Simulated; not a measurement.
**Honeycomb InAs monolayer in a perpendicular field**

What dipole does a perpendicular field induce in the honeycomb InAs monolayer, and does the gap follow? A positive field points along +c.

Method: plane-wave DFT, PBE-D3(BJ), built-in PAW (set soft_1); PAW set soft_1.

## Step 1: The starting structure

The cell holds 2 atoms: 1 As and 1 In. Cell: a = 4.360 Å, b = 4.360 Å, c = 32.360 Å, α = 90.0°, β = 90.0°, γ = 120.0°. Vacuum lies along c.

## Step 2: Relaxation

The starting cell is a guess, so the in-plane lattice and the atoms are relaxed first, with the slab cut off from its images along the normal.

input.yaml

```yaml
crystal:
  lattice:
    - [4.36, 0.0, 0.0]
    - [-2.18, 3.7758707605, 0.0]
    - [0.0, 0.0, 32.3600000015]
  atoms:
    - { symbol: As, position: [0.6666666667, 0.3333333333, 0.4898022249] }
    - { symbol: In, position: [0.3333333333, 0.6666666667, 0.5101977751] }
  periodic: [true, true, false]
kpoints:
  mp_grid: { grid: [12, 12, 1] }
hamiltonian:
  xc: pbe
  dispersion: d3bj
  pseudopotentials: { kind: paw, paw: { folder: soft_1 } }
scf:
  occupations: { method: fermi_dirac, width: 0.05 }
  convergence: { dr2_threshold: 1.0e-09 }
relax:
  f_tol: 0.004
  max_steps: 90
  cell: {}
output:
  write_potential: true
  write_density: true
  volumetric_format: npy
```

Started as:

```bash
> dft run input.yaml --threads 2 --pin off --max-ram 3072MiB --backend cpu --events-out ev --progress --plain --runs-dir out
```

Numbers of over 12 decimals in the logs are rounded to 6 here.

Log:

```text
Warning: relax.cell: scf.convergence.dr2_threshold = 1e-9 eV is looser than the 1.76001182579e-10 eV advised for a relaxation that steers and ends on the stress (1e-10 eV for each atom of the cell: 2, times the square of relax.cell.stress_2d_tol = 0.05 N/m over 10.7 Å (the atoms' height at the walk's start and 5 Å past either face), 4.690e-2 GPa, over a crystal's default 0.05). What an SCF threshold leaves in a stress goes as its square root, and in the free energy as the threshold itself, and one threshold admits the most on a small cell: [figures from the program's tests cut] Set scf.convergence.dr2_threshold to 1.76001182579e-10 eV or tighter. [rest of the remark cut]
Engine: dft, aarch64-unknown-linux-gnu
Pseudopotentials: kind: paw
Pseudopotential: As, paw, valence charge 15, recommended cutoff 420 eV (normal), soft_1/As.paw
Pseudopotential: In, paw, valence charge 13, recommended cutoff 420 eV (normal), soft_1/In.paw
Functional definition: PBE
  parameter kappa = 0.804
  parameter beta = 0.066725
  exchange = pbe_x(kappa = kappa, mu = beta*pi^2/3)
  correlation = pbe_c(beta = beta)
Crystal: 2 atoms, lattice volume = 532.736 Å³
Basis set: ecut = 420 eV, 10507 PW (Γ), exchange–correlation on 60×60×450 points (8 copies of the dense FFT grid, shifted against one another)
Bands: 18, of which v1, the nominal top of the filled ones, is band 14 counted from 1 (13 counted from 0)
Symmetry: 6 space group operations
Space group: P3m1 (ITA 156), of the structure as read, at distance tolerance 8.1e-5 Å
k-points: 19 of 144 (time reversal used)
Non-local potential: As, projectors of the file, l = 0: 2, l = 1: 2, l = 2: 3, l = 3: 1
Non-local potential: In, projectors of the file, l = 0: 2, l = 1: 2, l = 2: 2, l = 3: 1
PAW form: soft (Blöchl's): semilocal exchange-correlation on the pseudo side does not see the compensation charge
PAW one-centre angular grid: As, 590 points (default); XC on 64 Gauss nodes
PAW one-centre angular grid: In, 590 points (default); XC on 64 Gauss nodes
Initial density: superposition of atomic densities (neutral atoms: chi_scale 0, normalization atom)
Initial wavefunctions: pseudopotential atomic-orbital guess
Functional: x = pbe(κ = 0.804, μ = 0.219515), c = pbe(β = 0.066725)
SCF iter   1: F=—  HF=-10454.438871 eV  |F-HF|=—  |Δ(HF+E_count)|=         —  Δρ=1.10e-2  dr2=1.78e0  ethr=3.10e-3  ⟨swp⟩=9.8  Hψ=2447  notcnv=0
preconditioner: auto → Resta (q_TF=auto, 1.670 Å⁻¹)  ε∞=1.3  [insulator: Δε(μ)=1.049 eV  Ē_g=13.546 eV  σ=0.050 eV  W_gap=1.00  n_scr=22 (ndim 8)  ℏωp=6.8 eV  f_vac=0.826  D(μ)=0.00/eV (n_scr^D=0)  ε∞_Penn≈1.3  vacuum switching on, ρ_ref=1.3e-2 e/Å³]
SCF iter   2: F=—  HF=-10454.223752 eV  |F-HF|=—  |Δ(HF+E_count)|=   2.15e-1  Δρ=6.86e-3  dr2=1.25e0  ethr=3.10e-3  ⟨swp⟩=4.7  Hψ=890  notcnv=0
SCF iter   3: F=—  HF=-10454.026590 eV  |F-HF|=—  |Δ(HF+E_count)|=   1.97e-1  Δρ=3.52e-3  dr2=1.46e-1  ethr=3.10e-3  ⟨swp⟩=5.3  Hψ=1214  notcnv=0
SCF iter   4: F=—  HF=-10454.005209 eV  |F-HF|=—  |Δ(HF+E_count)|=   2.14e-2  Δρ=1.39e-3  dr2=1.01e-2  ethr=5.22e-4  ⟨swp⟩=4.4  Hψ=871  notcnv=0
SCF iter   5: F=—  HF=-10454.004498 eV  |F-HF|=—  |Δ(HF+E_count)|=   7.11e-4  Δρ=2.82e-4  dr2=2.89e-4  ethr=3.61e-5  ⟨swp⟩=2.9  Hψ=627  notcnv=0
SCF iter   6: F=—  HF=-10454.004710 eV  |F-HF|=—  |Δ(HF+E_count)|=   2.11e-4  Δρ=9.21e-5  dr2=2.77e-5  ethr=1.03e-6  ⟨swp⟩=2.8  Hψ=666  notcnv=0
SCF iter   7: F=—  HF=-10454.004721 eV  |F-HF|=—  |Δ(HF+E_count)|=   1.18e-5  Δρ=5.45e-5  dr2=1.48e-5  ethr=9.91e-8  ⟨swp⟩=2.8  Hψ=718  notcnv=0
SCF iter   8: F=—  HF=-10454.004713 eV  |F-HF|=—  |Δ(HF+E_count)|=   8.36e-6  Δρ=1.83e-5  dr2=1.72e-6  ethr=5.30e-8  ⟨swp⟩=3.0  Hψ=719  notcnv=0
SCF iter   9: F=—  HF=-10454.004729 eV  |F-HF|=—  |Δ(HF+E_count)|=   1.62e-5  Δρ=1.98e-6  dr2=2.05e-8  ethr=6.15e-9  ⟨swp⟩=2.5  Hψ=630  notcnv=0
SCF iter  10: F=-10454.004729 eV  HF=-10454.004729 eV  |F-HF|=9.15e-10  |Δ(HF+E_count)|=   1.06e-8  Δρ=3.35e-7  dr2=7.49e-10  ethr=3.57e-12  ⟨swp⟩=10.0  Hψ=3061  notcnv=0
SCF 1 converged in 10 iterations: F = -10454.004729 eV  dr2 = 7.49e-10
  greatest PAW one-centre occupation: 0.999 electrons in one spin orbital (limit 2), on the As atom at site 0 (counted from 0), in its partial waves of l = 2
relax step   1: F+E_penalty+E_count = -10454.00472917 eV  Δ(F+E_penalty+E_count) = +0.000e0 eV  max|allowed force component| = 1.626e-2 eV/Å  Δτ_max = 0.0000 Å  P = -0.301 N/m  Ω = 532.736 Å³  fix = [c, alpha, beta]  reactions: c +0.000 N/m  (10 SCF iters, accepted)
Crystal: 2 atoms, lattice volume = 529.322 Å³
Basis set: ecut = 420 eV, 10435 PW (Γ), exchange–correlation on 60×60×450 points (8 copies of the dense FFT grid, shifted against one another)
Initial density: handed on by an earlier stage of this run
Initial wavefunctions: those handed on with the density
iter 1 solved again at ethr=7.74e-7 eV; its pass at ethr=3.10e-3 eV (dr2=2.17e-4 eV) is discarded
SCF iter   1: F=—  HF=-10454.006177 eV  |F-HF|=—  |Δ(HF+E_count)|=         —  Δρ=1.15e-4  dr2=2.14e-4  ethr=7.74e-7  ⟨swp⟩=3.3  Hψ=2412  notcnv=0
preconditioner: auto → Resta (q_TF=auto, 1.672 Å⁻¹)  ε∞=1.3  [insulator: Δε(μ)=0.836 eV  Ē_g=13.660 eV  σ=0.050 eV  W_gap=1.00  n_scr=22 (ndim 8)  ℏωp=6.8 eV  f_vac=0.839  D(μ)=0.00/eV (n_scr^D=0)  ε∞_Penn≈1.3  vacuum switching on, ρ_ref=1.4e-2 e/Å³]
SCF iter   2: F=—  HF=-10454.006150 eV  |F-HF|=—  |Δ(HF+E_count)|=   2.74e-5  Δρ=7.71e-5  dr2=1.59e-4  ethr=7.66e-7  ⟨swp⟩=2.4  Hψ=521  notcnv=0
SCF iter   3: F=—  HF=-10454.006123 eV  |F-HF|=—  |Δ(HF+E_count)|=   2.69e-5  Δρ=3.36e-5  dr2=1.86e-5  ethr=5.68e-7  ⟨swp⟩=3.2  Hψ=553  notcnv=0
SCF iter   4: F=—  HF=-10454.006120 eV  |F-HF|=—  |Δ(HF+E_count)|=   3.21e-6  Δρ=1.30e-5  dr2=1.04e-6  ethr=6.64e-8  ⟨swp⟩=2.4  Hψ=493  notcnv=0
SCF iter   5: F=—  HF=-10454.006137 eV  |F-HF|=—  |Δ(HF+E_count)|=   1.76e-5  Δρ=3.47e-6  dr2=6.54e-8  ethr=3.73e-9  ⟨swp⟩=2.5  Hψ=522  notcnv=0
SCF iter   6: F=—  HF=-10454.006137 eV  |F-HF|=—  |Δ(HF+E_count)|=   4.10e-8  Δρ=6.18e-7  dr2=1.64e-9  ethr=2.33e-10  ⟨swp⟩=3.2  Hψ=699  notcnv=0
SCF iter   7: F=-10454.006137 eV  HF=-10454.006137 eV  |F-HF|=2.76e-10  |Δ(HF+E_count)|=   2.24e-9  Δρ=1.26e-7  dr2=1.47e-10  ethr=3.57e-12  ⟨swp⟩=10.2  Hψ=2213  notcnv=0
SCF 2 converged in 7 iterations: F = -10454.006137 eV  dr2 = 1.47e-10
relax step   2: F+E_penalty+E_count = -10454.00613735 eV  Δ(F+E_penalty+E_count) = -1.408e-3 eV  max|allowed force component| = 8.702e-6 eV/Å  Δτ_max = 0.0009 Å  P = -0.113 N/m  Ω = 529.322 Å³  energy of the carried Pulay correction = +5.471e-5 eV  fix = [c, alpha, beta]  reactions: c -0.000 N/m  (7 SCF iters, accepted)
Crystal: 2 atoms, lattice volume = 526.818 Å³
Basis set: ecut = 420 eV, 10351 PW (Γ), exchange–correlation on 60×60×450 points (8 copies of the dense FFT grid, shifted against one another)
iter 1 solved again at ethr=6.28e-7 eV; its pass at ethr=3.10e-3 eV (dr2=1.76e-4 eV) is discarded
SCF iter   1: F=—  HF=-10454.006439 eV  |F-HF|=—  |Δ(HF+E_count)|=         —  Δρ=1.16e-4  dr2=1.67e-4  ethr=6.28e-7  ⟨swp⟩=3.2  Hψ=2451  notcnv=0
preconditioner: auto → none  [insulator: Δε(μ)=0.863 eV  Ē_g=13.665 eV  σ=0.050 eV  W_gap=1.00  n_scr=16 (ndim 8)  ℏωp=6.9 eV  f_vac=0.839  D(μ)=0.00/eV (n_scr^D=0)  ε∞_Penn≈1.3]
SCF iter   2: F=—  HF=-10454.006420 eV  |F-HF|=—  |Δ(HF+E_count)|=   1.92e-5  Δρ=8.65e-5  dr2=1.78e-4  ethr=5.96e-7  ⟨swp⟩=2.5  Hψ=538  notcnv=0
SCF iter   3: F=—  HF=-10454.006396 eV  |F-HF|=—  |Δ(HF+E_count)|=   2.43e-5  Δρ=3.95e-5  dr2=3.80e-5  ethr=5.96e-7  ⟨swp⟩=3.2  Hψ=560  notcnv=0
SCF iter   4: F=—  HF=-10454.006388 eV  |F-HF|=—  |Δ(HF+E_count)|=   7.92e-6  Δρ=1.64e-5  dr2=3.79e-6  ethr=1.36e-7  ⟨swp⟩=1.9  Hψ=424  notcnv=0
SCF iter   5: F=—  HF=-10454.006388 eV  |F-HF|=—  |Δ(HF+E_count)|=   2.78e-8  Δρ=4.70e-6  dr2=2.60e-7  ethr=1.35e-8  ⟨swp⟩=2.0  Hψ=484  notcnv=0
SCF iter   6: F=—  HF=-10454.006403 eV  |F-HF|=—  |Δ(HF+E_count)|=   1.53e-5  Δρ=9.80e-7  dr2=4.56e-9  ethr=9.29e-10  ⟨swp⟩=2.6  Hψ=549  notcnv=0
SCF iter   7: F=-10454.006403 eV  HF=-10454.006403 eV  |F-HF|=2.15e-10  |Δ(HF+E_count)|=  4.69e-10  Δρ=2.70e-7  dr2=1.76e-10  ethr=3.57e-12  ⟨swp⟩=11.1  Hψ=2440  notcnv=0
SCF 3 converged in 7 iterations: F = -10454.006403 eV  dr2 = 1.76e-10
relax step   3: F+E_penalty+E_count = -10454.00640305 eV  Δ(F+E_penalty+E_count) = -2.657e-4 eV  max|allowed force component| = 9.654e-3 eV/Å  Δτ_max = 0.0052 Å  P = -0.001 N/m  Ω = 526.818 Å³  energy of the carried Pulay correction = +9.506e-5 eV  fix = [c, alpha, beta]  reactions: c -0.000 N/m  (7 SCF iters, accepted)
[...]
relax step   4: F+E_penalty+E_count = -10454.00640731 eV  Δ(F+E_penalty+E_count) = -4.259e-6 eV  max|allowed force component| = 8.514e-3 eV/Å  Δτ_max = 0.0038 Å  P = +0.019 N/m  Ω = 526.925 Å³  energy of the carried Pulay correction = +9.332e-5 eV  fix = [c, alpha, beta]  reactions: c +0.000 N/m  (7 SCF iters, accepted)
[...]
relax step   5: F+E_penalty+E_count = -10454.00642077 eV  Δ(F+E_penalty+E_count) = -1.347e-5 eV  max|allowed force component| = 4.413e-5 eV/Å  Δτ_max = 0.0015 Å  P = -0.000 N/m  Ω = 527.066 Å³  energy of the carried Pulay correction = +9.105e-5 eV  fix = [c, alpha, beta]  reactions: c -0.000 N/m  (7 SCF iters, accepted)
Initial wavefunctions: pseudopotential atomic-orbital guess (no wavefunctions were taken with the density)
iter 1 solved again at ethr=1.43e-7 eV; its pass at ethr=3.10e-3 eV (dr2=4.01e-5 eV) is discarded
SCF iter   1: F=—  HF=-10454.006315 eV  |F-HF|=—  |Δ(HF+E_count)|=         —  Δρ=4.09e-6  dr2=1.75e-8  ethr=1.43e-7  ⟨swp⟩=6.4  Hψ=3819  notcnv=0
eigensolver tolerance schedule: the retry pair's looser diagonalisation over-reported the residual by 2288.04 of it (diagonalisation noise at 0.12 of the residual, at the tolerance the schedule requests for it); recorded, not acted on — ethr = c·dr2/N_el stays at c = 1.0e-1
preconditioner: auto → none  [insulator: Δε(μ)=0.855 eV  Ē_g=13.663 eV  σ=0.050 eV  W_gap=1.00  n_scr=16 (ndim 8)  ℏωp=6.9 eV  f_vac=0.839  D(μ)=0.00/eV (n_scr^D=0)  ε∞_Penn≈1.3]
SCF iter   2: F=—  HF=-10454.006330 eV  |F-HF|=—  |Δ(HF+E_count)|=   1.52e-5  Δρ=1.94e-6  dr2=5.83e-9  ethr=6.26e-11  ⟨swp⟩=3.8  Hψ=809  notcnv=0
SCF iter   3: F=—  HF=-10454.006330 eV  |F-HF|=—  |Δ(HF+E_count)|=   8.06e-9  Δρ=7.47e-7  dr2=1.43e-8  ethr=2.08e-11  ⟨swp⟩=3.0  Hψ=580  notcnv=0
SCF iter   4: F=—  HF=-10454.006330 eV  |F-HF|=—  |Δ(HF+E_count)|=   1.82e-9  Δρ=3.91e-7  dr2=2.17e-9  ethr=2.08e-11  ⟨swp⟩=2.5  Hψ=559  notcnv=0
SCF iter   5: F=-10454.006330 eV  HF=-10454.006330 eV  |F-HF|=5.82e-11  |Δ(HF+E_count)|=  1.87e-10  Δρ=1.14e-7  dr2=6.06e-11  ethr=3.57e-12  ⟨swp⟩=11.5  Hψ=2669  notcnv=0
SCF 6 converged in 5 iterations: F = -10454.006330 eV  dr2 = 6.06e-11
relax step   6: F+E_penalty+E_count = -10454.00633018 eV  Δ(F+E_penalty+E_count) = +9.059e-5 eV  max|allowed force component| = 4.841e-5 eV/Å  Δτ_max = 0.0000 Å  P = -0.000 N/m  Ω = 527.066 Å³  fix = [c, alpha, beta]  reactions: c -0.000 N/m  stress off target by 2.16e-4 N/m on what of the cell is left free  SCF on the basis re-selected at this cell (its energy is not comparable with the rows above)  (5 SCF iters)
basis re-selected at this cell: Δ(F+E_penalty+E_count) = +9.059e-5 eV, ΔP = -0.000 N/m vs the last step (what re-selecting the basis moved, of the pressure what is left beyond the Pulay correction that the steps carried, after the strain that the cell walked since its last selection, with what the two solves' SCF thresholds leave and, on support functions, any second-order correction that the steps lacked; it is no m [...]
SCF converged after 5 iterations
Free energy (F): -10454.006330 eV
Harris-Foulkes:  -10454.006330 eV  (|F-HF|=5.82e-11)
Internal energy: -10454.006325 eV  (E = F + TS)
E sigma→0 (E₀):  -10454.006327 eV
Entropy (-TS):   -0.000006 eV (-0.003 meV/atom)
Fermi energy:    -4.539383 eV
--- Per-component energies (eV) ---
  E_band       = -655.376732
  E_kinetic    = 313.824728
  E_local      = -35561.267847  (includes V_loc(G=0)·N_el)
  E_nonlocal   = -66.462534
  E_hartree    = 17604.061231
  E_xc         = -212.151676
  E_vxc        = -161.330200  (∫ρ·V_xc dr)
  E_paw        = -6221.953516  (= ΣΔE_a)
  E_vpaw       = -388.263533  (= ΣTr[D̂ρ^β])
  E_aug_tail   = 0.000143  (compensation charges beyond the density's cutoff)
  E_ewald      = 13690.209409
  E_disp       = -0.266263  (pairwise vdW)
  E_smearing   = -0.000006  (= −TS)
  E_closure    = 0.000000  (closes the sum)
  Σ components = -10454.006330   (vs F -10454.006330, Δ=0.00e0)
--- Forces (eV/Å), atoms counted from 1 ---
  atom   1  As    -0.00000000     0.00000000    -0.00004691
  atom   2  In     0.00000000    -0.00000000     0.00004992
  max |Σ_I F_I| component: 3.01e-6 eV/Å
--- 2D stress c σ (N/m, compression-positive) ---
       -0.000216      -0.000000       0.000000
       -0.000000      -0.000216       0.000000
        0.000000       0.000000      -0.000000
  P = ½ c Tr σ = -0.0002 N/m
--- Band table (eV; the first three rows and the last of 19) ---
  k-point 0: bands = [... 10 lower, -15.4001, -7.2826, -5.0038, -5.0038, -4.1486, -1.8118, -0.3649, -0.0035]
  k-point 1: bands = [... 10 lower, -15.3467, -7.3408, -5.6209, -5.1165, -3.5255, -1.7353, -0.3039, -0.1850]
  k-point 2: bands = [... 10 lower, -15.1921, -7.7019, -6.1430, -5.3915, -2.9136, -1.6047, -0.3454, -0.0455]
  k-point 18: bands = [... 10 lower, -14.1469, -10.0096, -7.5719, -5.0435, -3.2194, 0.0845, 0.7333, 1.2099]
  the weakly bound empty levels are not read free of the cell's end (no_gap_told)
--- Relaxed structure (5 steps of the walk, 5 accepted, 1 SCFs on fresh bases) ---
  F+E_penalty+E_count = -10454.00633018 eV   max|allowed force component| = 4.841e-5 eV/Å   (the final SCF, on the basis selected at the relaxed cell)
  cell:  # Å, volume = 527.0661 Å³
    - [4.336736, 0.0, 0]
    - [-2.168368, 3.755723, 0]
    - [0, 0, 32.3600000015]
  atoms:
    - { symbol: As, position: [0.666667, 0.333333, 0.489684] }
    - { symbol: In, position: [0.333333, 0.666667, 0.510316] }
```

Run time: 55 s. Hardware: 2 threads of Arm Neoverse V1, shared host; peak memory 0.68 GiB.

Step by step:

| step | energy less that of the first step (eV) | largest force component (eV/Å) | volume (Å³) |
| --- | --- | --- | --- |
| 1 | 0.0000 | 0.0163 | 532.74 |
| 2 | -0.0014 | 0.0000 | 529.32 |
| 3 | -0.0017 | 0.0097 | 526.82 |
| 4 | -0.0017 | 0.0085 | 526.93 |
| 5 | -0.0017 | 0.0000 | 527.07 |
| 6* | -0.0016 | 0.0000 | 527.07 |

Relaxation steps marked * repeat the geometry before them on a plane-wave basis chosen anew for their cell, so energy and pressure can jump there.

The run keeps the 6 symmetry operations that it works with, so distortions that break them were not tested.

| cell as run | before | after | change |
| --- | --- | --- | --- |
| a (Å) | 4.360 | 4.337 | -0.5 % |
| b (Å) | 4.360 | 4.337 | -0.5 % |

The relaxed structure:

```cif
data_structure
_symmetry_space_group_name_H-M 'P 1'
_symmetry_Int_Tables_number 1
_cell_length_a 4.3367
_cell_length_b 4.3367
_cell_length_c 32.3600
_cell_angle_alpha 90.000
_cell_angle_beta 90.000
_cell_angle_gamma 120.000
_cell_volume 527.07
loop_
_atom_site_label
_atom_site_type_symbol
_atom_site_fract_x
_atom_site_fract_y
_atom_site_fract_z
_atom_site_occupancy
As1 As 0.66667 0.33333 0.48968 1
In2 In 0.33333 0.66667 0.51032 1
```

The lattice constant a goes from 4.360 to 4.337 Å.

[end of part 1 of 2]

[Logs are printed without paths, hosts, clocks, repeated set-up lines and the standing remarks that a program may print on its own settings, such as how far it seeks lower states.]

[Hosts, paths, dates, database ids (printed as entryN), source tags and the programs' standing remarks are cut or masked in the printed files.]

[Maps of the electrostatic potential energy from the program leave out the sawtooth potential of an applied field or a dipole correction, so their vacuum need not be flat; planar profiles and work functions include it.]
